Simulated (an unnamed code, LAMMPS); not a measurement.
# Molecular dynamics of a frame of glassy nearly rigid 91GeO2-6Al2O3-3Sc2O3 (mol %) from 2500 K, run at 400 K (102 atoms), part 2 of 2

Aim: follow a frame of glassy nearly rigid 91GeO2-6Al2O3-3Sc2O3 (mol %) from 2500 K, run at 400 K (102 atoms) for a short time with forces from DFT, then look at structure and electrons in the last frame.

unnamed code; Kohn-Sham DFT, PBE, PAW (set soft_2), plane waves.

The cell: 29 Ge, 4 Al, 2 Sc and 67 O. The starting topology of bonds comes from the classical model. The cell was made at 2500 K but the dynamics is set to 400 K: the trajectory isn't one at 2500 K. The Brillouin zone is sampled at Γ only, in a cell whose shortest periodic width is 12 Å.

So far, density (g/cm³): step 5 (local order late in the run) 3.62.

## 6. Single point at the last frame

The last frame is solved again with fuller output, to read the electronic structure of a thermally displaced geometry.

Input file input.yaml:

```yaml
crystal:
  lattice:
    - [11.5695, 0.0, 0.0]
    - [0.0, 11.5695, 0.0]
    - [0.0, 0.0, 11.5695]
  atoms:
    - { symbol: Ge, position: [0.07415, 0.64334, 0.92127] }
    - { symbol: Ge, position: [0.89074, 0.50654, 0.12017] }
    - { symbol: Ge, position: [0.73207, 0.36697, 0.59532] }
    - { symbol: Ge, position: [0.51701, 0.22971, 0.02581] }
    - { symbol: Ge, position: [0.81166, 0.5414, 0.38862] }
    - { symbol: Ge, position: [0.65547, 0.08389, 0.19523] }
    - { symbol: Ge, position: [0.17701, 0.22758, 0.61014] }
    - { symbol: Ge, position: [0.71671, 0.90926, 0.77017] }
    - { symbol: Ge, position: [0.38327, 0.84959, 0.47554] }
    - { symbol: Ge, position: [0.95606, 0.05675, 0.89444] }
    - { symbol: Ge, position: [0.60193, 0.37459, 0.81803] }
    - { symbol: Ge, position: [0.28691, 0.3561, 0.02141] }
    - { symbol: Ge, position: [0.45391, 0.15574, 0.35166] }
    - { symbol: Ge, position: [0.84519, 0.13466, 0.6484] }
    - { symbol: Ge, position: [0.47489, 0.23223, 0.61629] }
    - { symbol: Ge, position: [0.02193, 0.24945, 0.10039] }
    - { symbol: Ge, position: [0.05231, 0.78013, 0.69179] }
    - { symbol: Ge, position: [0.64698, 0.78096, 0.38234] }
    - { symbol: Ge, position: [0.22662, 0.43775, 0.78007] }
    - { symbol: Ge, position: [0.65694, 0.58067, 0.99372] }
    - { symbol: Ge, position: [0.05638, 0.63589, 0.45445] }
    - { symbol: Ge, position: [0.28146, 0.84004, 0.2051] }
    - { symbol: Ge, position: [0.25802, 0.96995, 0.6944] }
    - { symbol: Ge, position: [0.4881, 0.03675, 0.83084] }
    - { symbol: Ge, position: [0.39621, 0.59279, 0.59802] }
    - { symbol: Ge, position: [0.18914, 0.22449, 0.33961] }
    - { symbol: Ge, position: [0.40151, 0.58534, 0.13669] }
    - { symbol: Ge, position: [0.73522, 0.83126, 0.12642] }
    - { symbol: Ge, position: [0.90423, 0.90299, 0.46289] }
    - { symbol: Al, position: [0.99914, 0.84895, 0.24761] }
    - { symbol: Al, position: [0.29328, 0.4942, 0.35236] }
    - { symbol: Al, position: [0.66772, 0.63192, 0.69767] }
    - { symbol: Al, position: [0.16844, 0.88354, 0.01669] }
    - { symbol: Sc, position: [0.55292, 0.42859, 0.39633] }
    - { symbol: Sc, position: [0.91164, 0.14849, 0.36268] }
    - { symbol: O, position: [0.62746, 0.78141, 0.22796] }
    - { symbol: O, position: [0.77525, 0.12394, 0.2739] }
    - { symbol: O, position: [0.88055, 0.83586, 0.16099] }
    - { symbol: O, position: [0.95729, 0.14335, 0.7599] }
    - { symbol: O, position: [0.47805, 0.3021, 0.32004] }
    - { symbol: O, position: [0.98536, 0.75457, 0.38203] }
    - { symbol: O, position: [0.6544, 0.96162, 0.09672] }
    - { symbol: O, position: [0.10455, 0.22234, 0.47271] }
    - { symbol: O, position: [0.72578, 0.31599, 0.74996] }
    - { symbol: O, position: [0.23294, 0.36369, 0.30025] }
    - { symbol: O, position: [0.58229, 0.35498, 0.95861] }
    - { symbol: O, position: [0.17716, 0.73708, 0.9743] }
    - { symbol: O, position: [0.07684, 0.97297, 0.94344] }
    - { symbol: O, position: [0.37703, 0.73332, 0.16909] }
    - { symbol: O, position: [0.28995, 0.88478, 0.35179] }
    - { symbol: O, position: [0.75568, 0.85975, 0.45194] }
    - { symbol: O, position: [0.18756, 0.10267, 0.69697] }
    - { symbol: O, position: [0.1735, 0.59466, 0.36022] }
    - { symbol: O, position: [0.50584, 0.14044, 0.48697] }
    - { symbol: O, position: [0.0659, 0.1924, 0.24562] }
    - { symbol: O, position: [0.12709, 0.36141, 0.6839] }
    - { symbol: O, position: [0.52682, 0.0467, 0.2731] }
    - { symbol: O, position: [0.35024, 0.73259, 0.56566] }
    - { symbol: O, position: [0.18387, 0.85013, 0.74507] }
    - { symbol: O, position: [0.72376, 0.04415, 0.67615] }
    - { symbol: O, position: [0.39025, 0.49422, 0.47997] }
    - { symbol: O, position: [0.11433, 0.67435, 0.59107] }
    - { symbol: O, position: [0.74012, 0.48878, 0.08138] }
    - { symbol: O, position: [0.53391, 0.8421, 0.45903] }
    - { symbol: O, position: [0.62878, 0.22118, 0.12867] }
    - { symbol: O, position: [0.33696, 0.53531, 0.72203] }
    - { symbol: O, position: [0.73828, 0.40338, 0.41577] }
    - { symbol: O, position: [0.97986, 0.97193, 0.34059] }
    - { symbol: O, position: [0.28742, 0.50476, 0.06861] }
    - { symbol: O, position: [0.29462, 0.11784, 0.34104] }
    - { symbol: O, position: [0.47822, 0.33317, 0.74295] }
    - { symbol: O, position: [0.30074, 0.92515, 0.07563] }
    - { symbol: O, position: [0.33274, 0.96172, 0.56065] }
    - { symbol: O, position: [0.33889, 0.99078, 0.82722] }
    - { symbol: O, position: [0.65877, 0.552, 0.84249] }
    - { symbol: O, position: [0.49971, 0.08905, 0.97909] }
    - { symbol: O, position: [0.93471, 0.36575, 0.15374] }
    - { symbol: O, position: [0.51633, 0.56179, 0.04949] }
    [... 18 atom lines left out ...]
    - { symbol: O, position: [0.93648, 0.14406, 0.03263] }
    - { symbol: O, position: [0.71478, 0.73028, 0.00772] }
    - { symbol: O, position: [0.53512, 0.64654, 0.64276] }
    - { symbol: O, position: [0.4167, 0.53724, 0.27731] }
    - { symbol: O, position: [0.95115, 0.86737, 0.60547] }
    - { symbol: O, position: [0.58588, 0.91695, 0.84842] }
kpoints:
  mp_grid: { grid: [1, 1, 1] }
hamiltonian:
  xc: pbe
scf:
  occupations: { method: fermi_dirac, width: 0.215 }
output:
  forces: true
  stress: true
  populations: intrinsic
  dos:
    method: { smearing: { sigma: 0.08 } }
    de: 0.1
    projected: { site_lists: { Al: [Al], Ge: [Ge], O: [O], Sc: [Sc] } }
  eigenvalues: true
  write_density: true
  write_potential: true
  volumetric_format: npy
```

Launch:

```bash
$ dft run input.yaml --threads 4 --pin off --max-ram 8192MiB --backend cpu --events-out ev --progress --plain --runs-dir out
```

Wall time 19 s (4 threads of Intel Xeon 6975P-C (Granite Rapids), shared host); peak memory 2.6 GiB; 73 s of CPU time.

The program notes that the exchange-correlation potential is rough where the density is thin.

Numbers from this run:

* free energy: -168996.3522 eV
* free energy per atom: -1656.8270 eV/atom
* SCF cycles: 10
* pressure: -2.041 GPa
* r.m.s. force component: 0.8837 eV/Å
* longest force: 3.503 eV/Å
* Fermi energy: 4.568 eV
* spacing of highest filled and lowest empty level: 1.728 eV
* levels partly filled by over 2 per cent: 1

Length of the force by element:

| element | coordination | atoms | mean length of the force (eV/Å) | spread | least | most |
| --- | --- | --- | --- | --- | --- | --- |
| Al | all | 4 | 1.31 | 0.239 | 1.00 | 1.62 |
| Ge | all | 29 | 1.77 | 0.640 | 0.785 | 3.50 |
| O | all | 67 | 1.27 | 0.567 | 0.171 | 2.44 |
| Sc | all | 2 | 0.644 | 0.105 | 0.539 | 0.749 |

Intrinsic-atomic-orbital charges by element:

| element | coordination | atoms | mean charge (e) | spread | least | most |
| --- | --- | --- | --- | --- | --- | --- |
| Al | all | 4 | 1.35 | 0.017 | 1.32 | 1.37 |
| Ge | all | 29 | 1.53 | 0.0321 | 1.45 | 1.60 |
| O | all | 67 | -0.782 | 0.0408 | -0.886 | -0.708 |
| Sc | all | 2 | 1.36 | 0.0119 | 1.35 | 1.37 |

States in the cell by windows of 1 eV, zero at the Fermi level; the larger projections on atomic orbitals stand beside the total:

| from (eV) | to (eV) | total | O p | Ge p | Ge s |
| --- | --- | --- | --- | --- | --- |
| -10 | -9 | 15.6 | 8.7 | 0.7 | 5.0 |
| -9 | -8 | 16.4 | 9.5 | 1.1 | 4.2 |
| -8 | -7 | 14.6 | 9.0 | 1.3 | 2.7 |
| -7 | -6 | 35.4 | 25.7 | 6.9 | 0.7 |
| -6 | -5 | 44.5 | 33.4 | 7.8 | 0.6 |
| -5 | -4 | 46.7 | 37.7 | 5.1 | 0.4 |
| -4 | -3 | 73.6 | 65.9 | 3.3 | 0.3 |
| -3 | -2 | 97.3 | 92.2 | 1.6 | 0.2 |
| -2 | -1 | 47.5 | 45.6 | 0.6 | 0.1 |
| -1 | 0 | 0.9 | 0.9 | 0.0 | 0.0 |
| 0 | 1 | 2.0 | 0.5 | 0.1 | 0.9 |
| 1 | 2 | 4.1 | 1.3 | 0.4 | 1.6 |
| 2 | 3 | 19.7 | 4.8 | 2.0 | 5.6 |
| 3 | 4 | 28.3 | 6.4 | 3.2 | 6.9 |
| 4 | 5 | 19.8 | 5.1 | 3.9 | 5.1 |

The curve was stored every 0.10 eV, coarse against its broadening of 0.08 eV, so these counts are rough.

Between -26 and -10 eV lie 433 more states.

The levels nearest the highest filled one (over half full), pooled over k-points and spins:

| level less the highest filled one (eV) | occupation |
| --- | --- |
| -0.463 | 2.00 |
| -0.388 | 2.00 |
| -0.318 | 2.00 |
| -0.162 | 1.99 |
| -0.135 | 1.99 |
| 0 | 1.98 |
| 1.73 | 0.064 |
| 2.76 | 0.001 |
| 2.95 | 0 |
| 3.06 | 0 |
| 3.29 | 0 |
| 3.32 | 0 |

Electrostatic potential energy in the ab plane at fractional z = 0.352, with atoms of Ge and Al and Sc and O within 0.2 Å of it. With pseudopotentials it is smooth inside the atoms' cores, unlike the true potential.

Values in eV, 13 rows by 16 columns, each cell a mean:
```
-14   9  10  10   0   4   9   9  10  10   9   9   9   7   2 -27
  4   7   9   5 -30 -16   6   8   9   4  -2   4   8   6   3   1
 -5   8   9   9   5   6   7   8   6 -13 -31 -13   6   8   7  -9
 -8   7   9  10   9   9   9   9   7  -5 -16  -4   6   9   9 -11
  4   4  -8  -3   9   8  10  10   9   8   3   2   3   2   7   8
  7   6 -20 -18  -5  -2   6   8   7   7   6   1 -20 -24  -1   8
 10  10   9  -3  -5  -8   2   4  -9  -9   3   4 -12 -16   2   9
 10  10  10   1  -5  -1   6   1 -24 -23   1   4   4   7   8  10
  9   8   5  -5   2   9   9 -12  -8   1   7   9  10   9   8   8
  6   2 -21 -26  -3   8   4 -16  -2   9  10  10   9   5   0   2
  2   2 -20 -25 -12  -2 -17 -30 -11   7   9  10   7  -8 -30 -21
  3   7   5   3 -27 -19 -12 -24  -6   8   9   9   7  -6 -27 -18
  0   9  10  10   8   8   7   6   8  10  10  10   9   6   2  -9
```
Columns run along a (11.6 Å; values clipped at the 3rd and 97th percentile), rows up along b (11.6 Å). Atoms in or near the plane, at fractional coordinates: Ge at (0.45, 0.16), Ge at (0.19, 0.22), Al at (0.29, 0.49), Sc at (0.91, 0.15), O at (0.29, 0.88), O at (0.17, 0.59), O at (0.98, 0.97), O at (0.29, 0.12).

Valence density in the ab plane at fractional z = 0.352, with atoms of Ge and Al and Sc and O within 0.2 Å of it. It is the smooth field of the valence electrons, not physical close to the nuclei.

Ten steps, logarithmic in the rise over the least value, from '0' (0 e/Å³) to '9' (29 e/Å³), each cell a mean:
```
631000001111000000000000000001356
421000013543100000000000000001245
110000025664200000000000000000112
110000014553100000012221110000011
321000001221000000125752100000123
531000000000000000025763100000245
421000000000000000012321000000135
111011110000000000001122100000011
001135531000000000001233211000000
001246642100011000001232223321110
000135532001122100000111136642110
000011211001121101100000135531100
000000010000111113431001122110000
000000122110000025552112221100000
000001233210001123431012221000000
000001233210012443210001110000000
000011222100013554200000000000000
000125752100013443100000000000000
001137983110113331000000000012321
100124643332248962000000011136653
100001124664248962100000112246663
000000014664223432100000111124542
100000002332100112110000000001122
420000000000000011100000000001245
```
Columns run along a (11.6 Å), rows up along b (11.6 Å). Atoms in or near the plane, at fractional coordinates: Ge at (0.45, 0.16), Ge at (0.19, 0.22), Al at (0.29, 0.49), Sc at (0.91, 0.15), O at (0.29, 0.88), O at (0.17, 0.59), O at (0.98, 0.97), O at (0.29, 0.12).

Mean intrinsic-atomic-orbital charges: Al +1.35, Ge +1.53, O -0.78, Sc +1.36 e. The largest share in the top eV of filled states is O p (97 % of the projected weight), and in the lowest eV of empty states Ge s (45 % of the projected weight).

A closer look about Ge11, which bears the longest force: 10 atoms, nearest first, numbered in the order of the input, with positions taken from that point.

| atom | x | y | z | distance (Å) | intrinsic-atomic-orbital charge (e) | Fx | Fy | Fz (eV/Å) |
| --- | --- | --- | --- | --- | --- | --- | --- | --- |
| Ge11 | 0.00 | 0.00 | 0.00 | 0.00 | 1.50 | 1.01 | 1.13 | -3.16 |
| O46 | -0.23 | -0.23 | 1.63 | 1.66 | -0.75 | -0.56 | -0.84 | 2.02 |
| O71 | -1.43 | -0.48 | -0.87 | 1.74 | -0.77 | 0.16 | 0.27 | -0.09 |
| O44 | 1.43 | -0.68 | -0.79 | 1.77 | -0.78 | -0.15 | -0.39 | -0.17 |
| O75 | 0.66 | 2.05 | 0.28 | 2.17 | -0.76 | -0.79 | -1.39 | -0.13 |
| Ge3 | 1.51 | -0.09 | -2.58 | 2.99 | 1.49 | -0.17 | -0.44 | -0.81 |
| O94 | 1.51 | 1.56 | -2.18 | 3.08 | -0.86 | 0.25 | 1.84 | 0.16 |
| Ge4 | -0.98 | -1.68 | 2.40 | 3.09 | 1.51 | 0.11 | 1.28 | 1.86 |
| Ge20 | 0.64 | 2.38 | 2.03 | 3.20 | 1.56 | 0.44 | 2.61 | 0.97 |
| Ge15 | -1.47 | -1.65 | -2.33 | 3.21 | 1.50 | -0.33 | -0.47 | -0.96 |

## 7. What came out

* mean temperature, second half: 787.7 K
* temperature swing, second half: 138.1 K
* slope of the conserved energy against time, by least squares: -1.223 meV/atom/ps
* free energy per atom: -1656.8270 eV/atom
* pressure: -2.041 GPa
* r.m.s. force component: 0.8837 eV/Å
* spacing of highest filled and lowest empty level: 1.728 eV
* wall time of the 3 DFT runs: 33 min

What this shows: Over the second half of 240 fs the temperature averages 788 K, falling from about 967 to 615 K (means over the first and last quarter of that half). The conserved energy stays within 0.70 meV/atom, peak to peak. The mean temperature of 788 K lies well off the 400 K of the input, so the thermostat hasn't yet brought the run to equilibrium. The run spans 0.24 ps, too short for its means to be equilibrium values. The highest filled and lowest empty levels lie 1.73 eV apart (at Γ alone), but 1 level is partly filled, by over 2 %, under the smearing.

Caveats: The pressure of -2.0 GPa is that of one thermal frame at a volume set beforehand, without the kinetic term.

[Logs are printed without paths, hosts, clocks, repeated set-up lines and the standing remarks that a program may print on its own settings, such as how far it seeks lower states.]

[Hosts, paths, dates, database ids (printed as entryN), source tags and the programs' standing remarks are cut or masked in the printed files.]
